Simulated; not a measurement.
## TiO2 monolayer (2H), mode at q = (0.333, 0.333, 0) of 302.3i cm⁻¹, pattern of space group no. 150: energy from the parent against largest atomic shift, fitted and tested on a withheld row

System: TiO2 monolayer (2H), mode at q = (0.333, 0.333, 0) of 302.3i cm⁻¹, pattern of space group no. 150, 3 Ti and 6 O in the cell. Cell as run: a = 4.891, b = 4.891, c = 28.700 Å, angles 90.0, 90.0, 60.0°, 9 atoms. From the study “TiO2 monolayer (2H): following an unstable mode”.

Method: DFT LDA, scalar-relativistic, plane waves, PAW. Settings shared by all rows: cutoff 420 eV. Each path keeps the symmetry of its pattern, so a lower phase may lie along a pattern not tried. In a sheet or slab the interpolated bending branch near Γ is rough, since the rotational sum rule isn't imposed. The starting cell was built on a prototype and not taken from a measurement.

Results; the value marked ? is withheld:

```tsv
largest atomic shift (Å)	energy from the parent (meV/atom)
0	0.0
0.04	-2.9
0.08	-10.5
0.14	?
0.22	-32.7
0.32	-1.4
0.45	143.7
```

What energy from the parent should the row at largest atomic shift = 0.14 Å hold? Fit a suitable law to the other rows.

**Law.** Measured from the parent, where it is zero, the energy is expanded in even powers of the amplitude, as for a mode whose two signs are alike. In symbols, E = c2 u² + c4 u⁴ + c6 u⁶, with energy from the parent in meV/atom.

**Fit.** Least squares on 5 rows gives c2 = -1465.04, c4 = 17724.2 and c6 = -34496.2.

```tsv
largest atomic shift (Å)	computed	fit	computed − fit
0.04	-2.9	-2.30	-0.60
0.08	-10.5	-8.66	-1.84
0.22	-32.7	-33.30	0.60
0.32	-1.4	-1.21	-0.19
0.45	143.7	143.68	0.02
```

The quadratic term is negative, so the parent is unstable along this mode; the fit's minimum lies at u = 0.219 Å, 33.3 meV/atom down.

**Prediction.** At largest atomic shift = 0.14 Å the law predicts -22.17 meV/atom. The computed value is -24.4 meV/atom, 2.23 below the prediction. The row lies between fitted rows, so this is an interpolation. The miss is 2.5 times the rms residual of the fit, 0.91.

Wall times in the study that this comes from, which may hold more runs than are used here (LDA, TiO2, cutoff 420 eV), all on 8 threads of Intel Xeon 6975P-C (Granite Rapids), shared host:

| run | atoms | k-mesh | q-mesh | runs | wall time |
| --- | --- | --- | --- | --- | --- |
| SCF | 3 | 9×9×1 | – | 1 | 0.9 s |
| cell relaxation | 3 | 9×9×1 | – | 1 | 10 s |
| cell relaxation | 3 | 12×12×1 | – | 5 | 3.4 s to 1.7 min each |
| DFPT phonons and Raman tensors | 3 | 12×12×1 | 6×6×1 | 1 | 3.6 min |
| SCF | 3 | 12×12×1 | – | 22 | 0.75 to 7.1 s each |
| DFPT phonons and Raman tensors | 3 | 12×12×1 | – | 3 | 1.9 to 3.6 min each |
| SCF | 9 | 6×6×1 | – | 7 | 3.6 to 6 s each |

[Logs are printed without paths, hosts, clocks, repeated set-up lines and the standing remarks that a program may print on its own settings, such as how far it seeks lower states.]

[Hosts, paths, dates, database ids (printed as entryN), source tags and the programs' standing remarks are cut or masked in the printed files.]
